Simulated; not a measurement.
## Scatterers in a linear Pt chain

Which defect blocks the current most, and in which spin?

Main program and level: unnamed code; DFT PBE, plane waves, PAW; relaxation of a chain's period, in the first sound run; inputs show where later runs differ.

## Step 1: The structure

The cell holds 1 atom: 1 Pt. Cell: a = 7.500 Å, b = 7.500 Å, c = 2.530 Å, α = 90.0°, β = 90.0°, γ = 90.0°. Vacuum lies along a and b. The structure's axis is c.

## Step 2: The relaxed wire

Band widths follow the bond lengths, so the chain is relaxed first. The atoms and the third cell vector are free; the box across stays fixed as vacuum. Moments are seeded so that a magnetic state can form if it lies lower. A Fermi-Dirac smearing is set since the result may be a metal. The pressure printed is a third of the stress's trace over the whole box, vacuum included; only the stress along the axis is relaxed.

input.yaml

```yaml
crystal:
  lattice:
    - [7.5, 0.0, 0.0]
    - [0.0, 7.5, 0.0]
    - [0.0, 0.0, 2.5296]
  atoms:
    - { symbol: Pt, position: [0.5, 0.5, 0.0], spin: 0.6 }
magnetization:
  spin_polarized: true
kpoints:
  mp_grid: { grid: [1, 1, 32] }
scf:
  occupations: { method: fermi_dirac, width: 0.05 }
hamiltonian:
  xc: pbe
relax:
  cell: { fix: [a, b, alpha, beta, gamma] }
  max_steps: 60
```

Command:

```sh
$ dft run input.yaml --threads 4 --pin off --max-ram 8192MiB --backend cpu --events-out ev --progress --plain --runs-dir out
```

Numbers of over 12 decimals in the logs are rounded to 6 here.

Log:

```text
Engine: dft, x86_64-unknown-linux-gnu
Pseudopotentials: kind: paw
Pseudopotential: Pt, paw, valence charge 18, recommended cutoff 420 eV (normal), Pt.paw
Functional definition: PBE
  parameter kappa = 0.804
  parameter beta = 0.066725
  exchange = pbe_x(kappa = kappa, mu = beta*pi^2/3)
  correlation = pbe_c(beta = beta)
Crystal: 1 atoms, lattice volume = 142.290 Å³
Basis set: ecut = 420 eV, 2777 PW (Γ), exchange–correlation on 108×108×36 points (8 copies of the dense FFT grid, shifted against one another)
Bands: 14, of which v1, the nominal top of the filled ones, is band 9 counted from 1 (8 counted from 0)
Symmetry: 16 space group operations
Space group: P4/mmm (ITA 123), of the structure as read, at distance tolerance 5.2e-5 Å
Magnetic group: BNS 123.339 (UNI 999), of the structure as read, at distance tolerance 5.2e-5 Å
k-points: 17 of 32
Non-local potential: Pt, projectors of the file, l = 0: 3, l = 1: 2, l = 2: 2, l = 3: 1
PAW form: soft (Blöchl's): semilocal exchange-correlation on the pseudo side does not see the compensation charge
PAW one-centre angular grid: Pt, 590 points (default); XC on 64 Gauss nodes
Initial density: superposition of atomic densities (neutral atoms: chi_scale 0, normalization atom)
Starting moments: Σ|m| = 0.6 μB on 1 of 1 site
Initial wavefunctions: pseudopotential atomic-orbital guess
Functional: x = pbe(κ = 0.804, μ = 0.219515), c = pbe(β = 0.066725)
iter 1 solved again at ethr=2.84e-3 eV; its pass at ethr=3.10e-3 eV (dr2=5.10e-1 eV) is discarded
SCF iter   1: F=—  HF=-12520.005917 eV  |F-HF|=—  |Δ(HF+E_count)|=         —  Δρ=1.17e-2 (↑1.13e-2 ↓1.17e-2)  dr2=5.11e-1  dr2_m=6.74e-3  M=0.564 μB ∫|m|=0.564 μB  β_m=0.30  ethr=2.84e-3  ⟨swp⟩=1.0  Hψ=3062  notcnv=0
Mixer restart at iter 1: flushing history
preconditioner: auto → LDOS  [metal: Δε(μ)=0.104 eV  Ē_g=7.377 eV  σ=0.050 eV  W_gap=0.46  n_scr=20 (ndim 8)  ℏωp=9.8 eV  f_vac=0.709  D(μ)=3.51/eV (n_scr^D=20)]
spin=Collinear: LDOS preconditioning applied to the charge; magnetization (m = ρ↑ − ρ↓) channel mixes plain (no charge-response kernel on spin).
SCF iter   2: F=—  HF=-12520.052017 eV  |F-HF|=—  |Δ(HF+E_count)|=   4.61e-2  Δρ=7.44e-3 (↑6.92e-3 ↓7.44e-3)  dr2=1.62e-1  dr2_m=4.71e-3  M=0.541 μB ∫|m|=0.542 μB  β_m=0.50  ethr=2.84e-3  ⟨swp⟩=2.1  Hψ=628  notcnv=0
SCF iter   3: F=—  HF=-12520.189926 eV  |F-HF|=—  |Δ(HF+E_count)|=         —  Δρ=5.05e-3 (↑4.55e-3 ↓5.05e-3)  dr2=8.17e-3  dr2_m=2.39e-2  M=0.285 μB ∫|m|=0.285 μB  β_m=0.50  ethr=9.01e-4  ⟨swp⟩=2.2  Hψ=970  notcnv=0
Mixer restart at iter 3: flushing history
SCF iter   4: F=—  HF=-12520.203514 eV  |F-HF|=—  |Δ(HF+E_count)|=   1.36e-2  Δρ=3.54e-3 (↑3.54e-3 ↓3.32e-3)  dr2=2.19e-3  dr2_m=1.35e-2  M=0.219 μB ∫|m|=0.219 μB  β_m=0.70  ethr=4.54e-5  ⟨swp⟩=2.8  Hψ=936  notcnv=0  defer=7
SCF iter   5: F=—  HF=-12520.213314 eV  |F-HF|=—  |Δ(HF+E_count)|=   9.80e-3  Δρ=1.09e-3 (↑6.78e-4 ↓1.09e-3)  dr2=6.82e-4  dr2_m=8.23e-4  M=0.088 μB ∫|m|=0.088 μB  β_m=0.75  ethr=1.22e-5  ⟨swp⟩=2.0  Hψ=943  notcnv=0  defer=8
SCF iter   6: F=—  HF=-12520.213350 eV  |F-HF|=—  |Δ(HF+E_count)|=   3.67e-5  Δρ=5.56e-4 (↑3.57e-4 ↓5.56e-4)  dr2=3.39e-5  dr2_m=2.53e-4  M=0.048 μB ∫|m|=0.048 μB  β_m=0.88  ethr=3.79e-6  ⟨swp⟩=2.1  Hψ=830  notcnv=0  defer=10
SCF iter   7: F=—  HF=-12520.213654 eV  |F-HF|=—  |Δ(HF+E_count)|=   3.04e-4  Δρ=1.55e-4 (↑1.05e-4 ↓1.55e-4)  dr2=1.95e-5  dr2_m=1.59e-5  M=0.012 μB ∫|m|=0.012 μB  β_m=0.87  ethr=1.89e-7  ⟨swp⟩=2.0  Hψ=865  notcnv=0  defer=10
SCF iter   8: F=—  HF=-12520.213621 eV  |F-HF|=—  |Δ(HF+E_count)|=   3.32e-5  Δρ=3.61e-5 (↑2.57e-5 ↓3.61e-5)  dr2=1.06e-6  dr2_m=8.58e-7  M=0.003 μB ∫|m|=0.003 μB  β_m=0.94  ethr=1.08e-7  ⟨swp⟩=2.0  Hψ=695  notcnv=0  defer=10
SCF iter   9: F=—  HF=-12520.213625 eV  |F-HF|=—  |Δ(HF+E_count)|=   4.54e-6  Δρ=1.50e-5 (↑7.51e-6 ↓1.50e-5)  dr2=1.43e-7  dr2_m=9.75e-8  M=0.001 μB ∫|m|=0.001 μB  β_m=0.91  ethr=5.86e-9  ⟨swp⟩=2.0  Hψ=752  notcnv=0  defer=10
SCF iter  10: F=—  HF=-12520.213626 eV  |F-HF|=—  |Δ(HF+E_count)|=   1.77e-7  Δρ=3.03e-6 (↑3.03e-6 ↓2.19e-6)  dr2=3.77e-9  dr2_m=6.88e-9  M=0.000 μB ∫|m|=0.000 μB  β_m=0.96  ethr=7.96e-10  ⟨swp⟩=2.1  Hψ=749  notcnv=0  defer=10
SCF iter  11: F=—  HF=-12520.213626 eV  |F-HF|=—  |Δ(HF+E_count)|=   1.21e-8  Δρ=4.00e-7 (↑4.00e-7 ↓3.68e-7)  dr2=2.05e-10  dr2_m=1.71e-10  M=0.000 μB ∫|m|=0.000 μB  β_m=0.98  ethr=2.09e-11  ⟨swp⟩=2.0  Hψ=788  notcnv=0  defer=10
SCF iter  12: F=-12520.213626 eV  HF=-12520.213626 eV  |F-HF|=9.09e-12  |Δ(HF+E_count)|=  2.16e-10  Δρ=9.66e-8 (↑5.88e-8 ↓9.66e-8)  dr2=7.38e-12  dr2_m=4.02e-12  M=-0.000 μB ∫|m|=0.000 μB  ethr=1.14e-12  ⟨swp⟩=1.0  Hψ=1379  notcnv=0
WARN: the starting moments were not kept: the SCF closed with an absolute magnetisation of 2.9e-6 μB, where they sum to 0.6 μB in size (1 site). That is at most 0.1 of that sum. Measured as dr2_m measures the in/out step, that magnetisation stands 3.3e-12 eV from none, at or under the dr2_threshold of 1.0e-7 eV: it is no larger than a step whose dr2_m would equal this threshold. The system may hold no moment; this SC [...]
SCF 1 converged in 12 iterations: F = -12520.213626 eV  dr2 = 7.38e-12
  greatest PAW one-centre occupation: 1.000 electrons in one spin orbital (limit 2), on the Pt atom at site 0 (counted from 0), in its partial waves of l = 0
relax step   1: F+E_penalty+E_count = -12520.21362560 eV  Δ(F+E_penalty+E_count) = +0.000e0 eV  max|allowed force component| = 0.000e0 eV/Å  Δτ_max = 0.0000 Å  P = -1.938 GPa  Ω = 142.290 Å³  fix = [a, b, alpha, beta, gamma]  reactions: a -0.103, b -0.103 GPa  (12 SCF iters, dr2 threshold 1.00e-7 eV, accepted)
Crystal: 1 atoms, lattice volume = 135.353 Å³
Basis set: ecut = 420 eV, 2625 PW (Γ), exchange–correlation on 108×108×36 points (8 copies of the dense FFT grid, shifted against one another)
Initial density: handed on by an earlier stage of this run
Starting moments: Σ|m| = 0.6 μB on 1 of 1 site; this step starts from the density that it was given
Initial wavefunctions: those handed on with the density
iter 1 solved again at ethr=2.70e-5 eV; its pass at ethr=3.10e-3 eV (dr2=4.86e-3 eV) is discarded
SCF iter   1: F=—  HF=-12520.399094 eV  |F-HF|=—  |Δ(HF+E_count)|=         —  Δρ=1.53e-3 (↑1.53e-3 ↓1.12e-3)  dr2=4.72e-3  dr2_m=1.10e-4  M=0.021 μB ∫|m|=0.021 μB  β_m=0.65  ethr=2.70e-5  ⟨swp⟩=1.6  Hψ=3393  notcnv=0
preconditioner: auto → LDOS  [metal: Δε(μ)=0.053 eV  Ē_g=7.984 eV  σ=0.050 eV  W_gap=0.24  n_scr=8 (ndim 8)  ℏωp=10.1 eV  f_vac=0.710  D(μ)=1.68/eV (n_scr^D=8)]
[...]
iter 6 did not close the SCF: its close was put off for a magnetic moment that had not settled (scf_convergence_deferred on its scf_iter line)
SCF iter   6: F=-12520.409228 eV  HF=-12520.409228 eV  |F-HF|=6.66e-9  |Δ(HF+E_count)|=   4.03e-8  Δρ=1.72e-6 (↑1.72e-6 ↓1.29e-6)  dr2=1.02e-9  dr2_m=2.28e-9  M=0.000 μB ∫|m|=0.000 μB  β_m=0.90  ethr=5.56e-10  ⟨swp⟩=2.1  Hψ=1583  notcnv=0
iter 7 did not close the SCF: its close was put off for a magnetic moment that had not settled (scf_convergence_deferred on its scf_iter line)
SCF iter   7: F=-12520.409228 eV  HF=-12520.409228 eV  |F-HF|=2.91e-11  |Δ(HF+E_count)|=   8.07e-9  Δρ=1.98e-7 (↑1.68e-7 ↓1.98e-7)  dr2=2.00e-11  dr2_m=2.86e-11  M=0.000 μB ∫|m|=0.000 μB  β_m=0.95  ethr=5.67e-12  ⟨swp⟩=1.0  Hψ=1411  notcnv=0
SCF iter   8: F=-12520.409228 eV  HF=-12520.409228 eV  |F-HF|=7.28e-12  |Δ(HF+E_count)|=  5.28e-11  Δρ=3.98e-8 (↑3.98e-8 ↓1.89e-8)  dr2=1.32e-12  dr2_m=6.56e-13  M=0.000 μB ∫|m|=0.000 μB  ethr=1.00e-12  ⟨swp⟩=1.0  Hψ=1108  notcnv=0
the starting moments were not kept: the SCF closed with an absolute magnetisation of 1.3e-6 μB, where they sum to 0.6 μB in size (1 site). That is at most 0.1 of that sum. Measured as dr2_m measures the in/out step, that magnetisation stands 7.4e-13 eV from none, at or under the dr2_threshold of 1.0e-7 eV: it is no larger than a step whose dr2_m would equal this threshold.
SCF 3 converged in 8 iterations: F = -12520.409228 eV  dr2 = 1.32e-12
relax step   3: F+E_penalty+E_count = -12520.40922775 eV  Δ(F+E_penalty+E_count) = -1.225e-2 eV  max|allowed force component| = 0.000e0 eV/Å  Δτ_max = 0.0000 Å  P = +0.614 GPa  Ω = 130.138 Å³  energy of the carried Pulay correction = +1.420e-3 eV  fix = [a, b, alpha, beta, gamma]  reactions: a -0.103, b -0.103 GPa  (8 SCF iters, dr2 threshold 1.00e-7 eV, accepted)
[...]
relax step   4: F+E_penalty+E_count = -12520.42194182 eV  Δ(F+E_penalty+E_count) = -1.271e-2 eV  max|allowed force component| = 0.000e0 eV/Å  Δτ_max = 0.0000 Å  P = -0.081 GPa  Ω = 132.273 Å³  energy of the carried Pulay correction = +1.169e-3 eV  fix = [a, b, alpha, beta, gamma]  reactions: a -0.104, b -0.104 GPa  (7 SCF iters, dr2 threshold 1.00e-7 eV, accepted)
Basis set: ecut = 420 eV, 2583 PW (Γ), exchange–correlation on 108×108×32 points (8 copies of the dense FFT grid, shifted against one another)
Initial wavefunctions: pseudopotential atomic-orbital guess (no wavefunctions were taken with the density)
iter 1 solved again at ethr=3.65e-7 eV; its pass at ethr=3.10e-3 eV (dr2=6.57e-5 eV) is discarded
SCF iter   1: F=—  HF=-12520.420651 eV  |F-HF|=—  |Δ(HF+E_count)|=         —  Δρ=7.94e-5 (↑7.94e-5 ↓7.94e-5)  dr2=6.37e-6  dr2_m=1.32e-11  M=-0.000 μB ∫|m|=0.000 μB  β_m=0.65  ethr=3.65e-7  ⟨swp⟩=3.2  Hψ=3826  notcnv=0
preconditioner: auto → LDOS  [metal: Δε(μ)=0.084 eV  Ē_g=8.251 eV  σ=0.050 eV  W_gap=0.37  n_scr=8 (ndim 8)  ℏωp=10.2 eV  f_vac=0.711  D(μ)=1.55/eV (n_scr^D=8)]
spin=Collinear: LDOS preconditioning applied to the charge; magnetization (m = ρ↑ − ρ↓) channel mixes plain (no charge-response kernel on spin).
SCF iter   2: F=—  HF=-12520.420658 eV  |F-HF|=—  |Δ(HF+E_count)|=   6.64e-6  Δρ=2.55e-5 (↑2.55e-5 ↓2.55e-5)  dr2=4.89e-7  dr2_m=4.57e-12  M=-0.000 μB ∫|m|=0.000 μB  β_m=0.57  ethr=3.54e-8  ⟨swp⟩=2.2  Hψ=774  notcnv=0
SCF iter   3: F=—  HF=-12520.420659 eV  |F-HF|=—  |Δ(HF+E_count)|=   6.06e-7  Δρ=6.44e-6 (↑6.44e-6 ↓6.43e-6)  dr2=4.00e-8  dr2_m=1.14e-12  M=-0.000 μB ∫|m|=0.000 μB  β_m=0.73  ethr=2.72e-9  ⟨swp⟩=2.3  Hψ=690  notcnv=0
SCF iter   4: F=—  HF=-12520.420659 eV  |F-HF|=—  |Δ(HF+E_count)|=   1.24e-7  Δρ=9.43e-7 (↑9.41e-7 ↓9.43e-7)  dr2=2.40e-9  dr2_m=1.37e-13  M=-0.000 μB ∫|m|=0.000 μB  β_m=0.69  ethr=2.22e-10  ⟨swp⟩=2.1  Hψ=660  notcnv=0
SCF iter   5: F=—  HF=-12520.420659 eV  |F-HF|=—  |Δ(HF+E_count)|=   5.65e-9  Δρ=2.48e-7 (↑2.41e-7 ↓2.48e-7)  dr2=1.65e-10  dr2_m=4.19e-14  M=-0.000 μB ∫|m|=0.000 μB  β_m=0.67  ethr=1.33e-11  ⟨swp⟩=2.6  Hψ=794  notcnv=0
SCF iter   6: F=—  HF=-12520.420659 eV  |F-HF|=—  |Δ(HF+E_count)|=   4.86e-8  Δρ=2.97e-8 (↑2.86e-8 ↓2.97e-8)  dr2=9.58e-13  dr2_m=4.04e-15  M=-0.000 μB ∫|m|=0.000 μB  β_m=0.72  ethr=1.00e-12  ⟨swp⟩=2.3  Hψ=754  notcnv=0
SCF iter   7: F=-12520.420659 eV  HF=-12520.420659 eV  |F-HF|=1.64e-11  |Δ(HF+E_count)|=  3.64e-12  Δρ=6.69e-9 (↑6.69e-9 ↓6.22e-9)  dr2=9.40e-14  dr2_m=4.46e-16  M=-0.000 μB ∫|m|=0.000 μB  ethr=1.00e-12  ⟨swp⟩=3.8  Hψ=1762  notcnv=0
the starting moments were not kept: the SCF closed with an absolute magnetisation of 3.3e-8 μB, where they sum to 0.6 μB in size (1 site). That is at most 0.1 of that sum. Measured as dr2_m measures the in/out step, that magnetisation stands 5.2e-16 eV from none, at or under the dr2_threshold of 1.0e-11 eV: it is no larger than a step whose dr2_m would equal this threshold.
SCF 5 converged in 7 iterations: F = -12520.420659 eV  dr2 = 9.40e-14
relax step   5: F+E_penalty+E_count = -12520.42065865 eV  Δ(F+E_penalty+E_count) = +1.283e-3 eV  max|allowed force component| = 0.000e0 eV/Å  Δτ_max = 0.0000 Å  P = -0.081 GPa  Ω = 132.273 Å³  fix = [a, b, alpha, beta, gamma]  reactions: a -0.102, b -0.102 GPa  stress off target by 3.75e-2 GPa on what of the cell is left free  SCF on the basis re-selected at this cell (its energy is not comparable with the rows above)  (7 SCF iters)
basis re-selected at this cell: Δ(F+E_penalty+E_count) = +1.283e-3 eV, ΔP = +0.001 GPa vs the last step (what re-selecting the basis moved, of the pressure what is left beyond the Pulay correction that the steps carried, after the strain that the cell walked since its last selection, with what the two solves' SCF thresholds leave and, on support functions, any second-order correction that the steps lacked; it is no measure of the basis error at this ecutwfc). The dense FFT grid was sized anew with the basis: this SCF ran on 54×54×16 points, the steps before it on 54×54×18, so part of this shift can come from that change (see relax.cell in the input reference). [rest of the remark cut]
SCF converged after 7 iterations
Magnetization: -0.0000 μB (9.0000 up, 9.0000 down)
Absolute magnetization: 0.0000 μB (∫|ρ↑−ρ↓|, with the PAW one-centre terms)
Spin contamination: 0.0000 ħ² per cell (⟨S²⟩ above its minimum at these occupations)
Per-site moments (μB) at R_I (Å): [(-2.3943076672471407e-8, 0.970000)]
Free energy (F): -12520.420659 eV
Harris-Foulkes:  -12520.420659 eV  (|F-HF|=1.64e-11)
Internal energy: -12520.408357 eV  (E = F + TS)
E sigma→0 (E₀):  -12520.414508 eV
Entropy (-TS):   -0.012301 eV (-12.301 meV/atom)
Fermi energy:    -2.799117 eV
--- Per-component energies (eV) ---
  E_band       = -575.901413
  E_kinetic    = 636.562105
  E_local      = -5406.788339  (includes V_loc(G=0)·N_el)
  E_nonlocal   = 201.842072
  E_hartree    = 2291.274947
  E_xc         = -259.005856
  E_vxc        = -298.766165  (∫ρ·V_xc dr)
  E_paw        = -9455.307256  (= ΣΔE_a)
  E_vpaw       = -291.301164  (= ΣTr[D̂ρ^β])
  E_aug_tail   = 0.000199  (compensation charges beyond the density's cutoff)
  E_ewald      = -528.986228
  E_smearing   = -0.012301  (= −TS)
  E_closure    = 0.000000  (closes the sum)
  Σ components = -12520.420659   (vs F -12520.420659, Δ=0.00e0)
--- Forces (eV/Å), atoms counted from 1 ---
  atom   1  Pt    -0.00000000    -0.00000000     0.00000000
  max |Σ_I F_I| component: 3.03e-28 eV/Å
--- Stress (GPa, compression-positive) ---
       -0.102381       0.000000       0.000000
        0.000000      -0.102381       0.000000
        0.000000       0.000000      -0.037548
  P = ⅓ Tr σ = -0.0808 GPa (-0.808 kbar)
--- Relaxed structure (4 steps of the walk, 4 accepted, 1 SCFs on fresh bases) ---
  F+E_penalty+E_count = -12520.42065865 eV   max|allowed force component| = 0.000e0 eV/Å   (the final SCF, on the basis selected at the relaxed cell)
  cell:  # Å, volume = 132.2728 Å³
    - [7.5, 0.0, 0.0]
    - [0.0, 7.5, 0.0]
    - [0.0, 0.0, 2.351516]
  atoms:
    - { symbol: Pt, position: [0.500000, 0.500000, 0.0] }
```

Elapsed: 4.6 s, on 4 threads of Intel Xeon Platinum 8375C at 2.90GHz (Ice Lake), shared host; peak memory 0.46 GiB; 16 s of CPU time.

Relaxation path:

```tsv
step	energy less that of the first step (eV)	largest force component (eV/Å)	pressure (GPa)	volume (Å³)
1	0.0000	0.0000	-1.94	142.29
2	-0.1833	0.0000	-0.87	135.35
3	-0.1956	0.0000	0.61	130.14
4	-0.2083	0.0000	-0.08	132.27
5*	-0.2070	0.0000	-0.08	132.27
```

Relaxation steps marked * repeat the geometry before them on a plane-wave basis chosen anew for their cell, so energy and pressure can jump there.

```tsv
cell as run	before	after	change
c (Å)	2.530	2.352	-7.0 %
```

The relaxed structure:

```xyz
1
Lattice="7.5000 0.0000 0.0000 0.0000 7.5000 0.0000 0.0000 0.0000 2.3515" Properties=species:S:1:pos:R:3
Pt    3.7500    3.7500    0.0000
```

This step gave:

```
energy at zero smearing    : -12520.4145 eV
cell length along the wire : 2.352 Å
```

The cell's length comes to 2.352 Å with no moment.

## Step 3: Bands of the perfect wire

This step: DFT PBE, plane waves, PAW; channels and complex bands of a perfect chain.

At the relaxed period the Bloch states of the perfect chain are found at each energy: those that move forward count the open channels, and those that decay describe how a disturbance dies away inside the wire itself. An energy step of 0.035 eV is under the 0.039 eV that the program asks for its thermal average at 300 K.

input.yaml

```yaml
crystal:
  lattice:
    - [7.5, 0.0, 0.0]
    - [0.0, 7.5, 0.0]
    - [0.0, 0.0, 2.3515161836]
  atoms:
    - { symbol: Pt, position: [0.5, 0.5, 0.0] }
kpoints:
  mp_grid: { grid: [1, 1, 35] }
scf:
  occupations: { method: fermi_dirac, width: 0.05 }
hamiltonian:
  xc: pbe
output:
  transmission:
    e_range: [-2, 2]
    de: 0.035
    kmesh: [1, 1]
    reduced_basis: true
    leads: [[0, 0]]
```

Log:

```text
[...]
Crystal: 1 atoms, lattice volume = 132.273 Å³
Basis set: ecut = 420 eV, 2583 PW (Γ)
Bands: 13, of which v1, the nominal top of the filled ones, is band 9 counted from 1 (8 counted from 0)
Symmetry: 16 space group operations
[...]
k-points: 18 of 35
[...]
SCF iter   1: F=—  HF=-12520.418131 eV  |F-HF|=—  |Δ(HF+E_count)|=         —  Δρ=6.11e-3  dr2=2.49e-2  ethr=1.77e-3  ⟨swp⟩=5.9  Hψ=1342  notcnv=0
[...]
SCF iter   6: F=-12520.422382 eV  HF=-12520.422382 eV  |F-HF|=4.77e-9  |Δ(HF+E_count)|=   2.02e-7  Δρ=2.83e-6  dr2=1.14e-8  ethr=5.56e-10  ⟨swp⟩=3.6  Hψ=888  notcnv=0
SCF 1 converged in 6 iterations: F = -12520.422382 eV  dr2 = 1.14e-8
[...]
transmission: 3 of 18 steps passed
transmission: 6 of 18 steps passed
[...]
transmission: 18 of 18 steps passed
SCF converged after 6 iterations
Free energy (F): -12520.422382 eV
[...]
Internal energy: -12520.413463 eV  (E = F + TS)
E sigma→0 (E₀):  -12520.417922 eV
Entropy (-TS):   -0.008919 eV (-8.919 meV/atom)
Fermi energy:    -2.840839 eV
[...]
--- Band table (eV; the first three rows and the last of 18) ---
  k-point 0: bands = [... 5 lower, -4.5981, -4.4214, -4.4169, -1.9182, -1.9182, 0.7722, 0.7722, 2.7580]
  k-point 1: bands = [... 5 lower, -4.5822, -4.4132, -4.4087, -2.0100, -2.0100, 0.8471, 0.8471, 2.7793]
  k-point 2: bands = [... 5 lower, -4.5347, -4.3887, -4.3844, -2.2584, -2.2584, 1.0470, 1.0470, 2.8434]
  k-point 17: bands = [... 5 lower, -6.9698, -3.2877, -3.2868, -2.4869, 2.2821, 6.5240, 7.5659, 7.5659]
--- Transmission ---
  basis      : 497 plane waves across, 3 finite elements along
  points     : 1, standing for a mesh of 1 x 1
  filling    : by the input's occupations and mesh, since the crystals that have channels conduct as metals do. If one of these is a semiconductor, that mesh has misplaced its level
  energies   : 115 from -2.000000 to 1.990000 eV about the Fermi level, 0.035000 eV apart; the leads are filled to 0.000000 eV, and channels, transmission and decay are at -0.005000 eV
  crystal 0  : Pt1, at the sites [0, 0], period 2.3515 Å: whole cells are its period
    offset         : up to 0.0000 Å between an atom of the period and one for which it stands
    filled         : 24.9 meV under the level at which it is neutral
    channels       : 4.000000e0 a spin
    conductance    : 5.5098e14 S/m² at 300 K; may be off by some 0.0 % by where its bands' edges are placed, 0.0 % from the distance to neutral
```

Elapsed: 4.5 s, on 4 threads; peak memory 0.49 GiB; 15 s of CPU time.

Numbers from this step:

- energy at zero smearing: -12520.4179 eV
- channels at the energy nearest the Fermi level, one spin: 4
- conductance of the lead as this run defines it: 4.000 G₀
- band gap: 0 eV

Table of open channels of the lead, one spin by energy, zero at the Fermi level:

```tsv
energy (eV)	open channels of the lead, one spin
-2.00	3
-1.90	3
-1.79	3
-1.69	4
-1.58	5
-1.48	6
-1.37	6
-1.23	6
-1.12	6
-1.02	6
-0.92	6
-0.81	6
-0.70	6
-0.60	6
-0.49	6
-0.39	4
-0.28	4
-0.18	4
-0.07	4
-0.01	4
0.07	4
0.17	4
0.28	4
0.38	3
0.48	3
0.59	3
0.69	3
0.80	3
0.91	3
1.01	1
1.11	1
1.22	1
1.36	1
1.47	1
1.57	1
1.68	1
1.78	1
1.89	1
1.99	1
```

The slowest values at each energy, most degenerate partners merged, listed up to 1.5 1/Å. Im kz of the slowest decaying states against energy, zero at the Fermi level:

```tsv
energy (eV)	decay 1 (Å⁻¹)	decay 2 (Å⁻¹)	decay 3 (Å⁻¹)	decay 4 (Å⁻¹)
-2.000	0.297	0.522	0.526	1.42
-1.790	0.109	0.377	0.381	1.40
-1.615	0.155	0.166	1.39	1.40
-1.405	1.37	1.38	-	-
-1.195	1.35	1.35	-	-
-0.985	1.33	1.33	1.48	-
-0.810	1.31	1.32	1.47	-
-0.600	1.29	1.29	1.45	-
-0.390	0.173	0.174	1.27	1.27
-0.215	0.347	0.347	1.25	1.25
-0.005	0.465	0.465	1.23	1.23
0.205	0.549	0.549	1.21	1.21
0.415	0.0992	0.614	0.614	1.18
0.590	0.204	0.659	0.659	1.16
0.800	0.279	0.705	0.705	1.14
1.010	0.0724	0.335	0.745	0.745
1.185	0.122	0.373	0.773	0.773
1.395	0.157	0.412	0.804	0.804
1.605	0.180	0.445	0.831	0.831
1.815	0.196	0.473	0.856	0.856
```

By hand: the program gives 5.5098 × 10^14 S/m² over the cell's cross-section of 56.25 Å² = 5.625 × 10^-19 m², so one cell conducts 3.099 × 10^-4 S. Divided by G0 = 2e²/h = 7.748 × 10^-5 S this is 4.00 G0, a resistance of 3.23 kΩ.

At the computed energy nearest the Fermi level there are 4 channels a spin, and the thermal average gives 4.00 G₀.

(Part 1 of 5 ends here.)

[Logs are printed without paths, hosts, clocks, repeated set-up lines and the standing remarks that a program may print on its own settings, such as how far it seeks lower states.]

[Hosts, paths, dates, database ids (printed as entryN), source tags and the programs' standing remarks are cut or masked in the printed files.]
